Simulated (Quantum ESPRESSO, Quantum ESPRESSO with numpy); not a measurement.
# Calculated records

```xyz
4
Lattice="2.312 1.335 7.556 -2.312 1.335 7.556 0.000 -2.670 7.556" Properties=species:S:1:pos:R:3 pbc="T T T" subject="Band extrema and thermoelectric coefficients of Ba2SeS (invented, started as alpha-NaFeO2)" method="DFT PBE, scalar-relativistic, plane waves, SG15 norm-conserving pseudopotentials" program="Quantum ESPRESSO 7.5 and Quantum ESPRESSO with numpy post-processing" settings_of_one_run="cutoff 60 Ry, 6×6×6 k-mesh, fixed occupations, SCF threshold 1.00e-11 Ry" cost="6 runs, 22 min in all on 4 MPI ranks of AMD EPYC 9R14 (Zen 4), shared host (the runs of this entry)" notes="The structure was built from a prototype and need not be the compound’s stable phase. At 300 K and 1e18 cm⁻³ the holes give a Lorenz number of 2.38e-8 V²/K², against 1.86e-8 for one parabolic band: non-parabolic or further bands raise it, and so does an edge that the interpolation resolves poorly, so the value is rough. Semilocal functionals usually give gaps that are too small, and light masses that are too light along with them. Spin–orbit coupling is left out, which can shift and split bands of the heavier elements. The structure was built on a prototype and is not known to exist; its stability against other structures was not tested." gap="2.076 eV, indirect" valence_band_maximum="Γ" conduction_band_minimum="F" electron_masses_m="0.325, 0.329, 1.31" electron_valleys="3" hole_masses_along_100_from_the_top_branch_down_m="1.22, 0.292, 0.766" hole_masses_along_001_from_the_top_branch_down_m="0.817, 0.817, 0.333" seebeck_coefficient_at_300_k_n_type_1e19_cm_minus3_x_y_z="-304, -304, -303 µV/K" seebeck_coefficient_at_300_k_p_type_1e19_cm_minus3_x_y_z="413, 413, 421 µV/K"
S     0.000    0.000    0.000
Se    0.000    0.000   11.335
Ba    0.000    0.000    5.730
Ba    0.000    0.000   16.939
```

[Launcher and loader lines and one remark on files are left out of these logs.]

[Logs are printed without paths, hosts, clocks, repeated set-up lines and the standing remarks that a program may print on its own settings, such as how far it seeks lower states.]

[Hosts, paths, dates, database ids (printed as entryN), source tags and the programs' standing remarks are cut or masked in the printed files.]
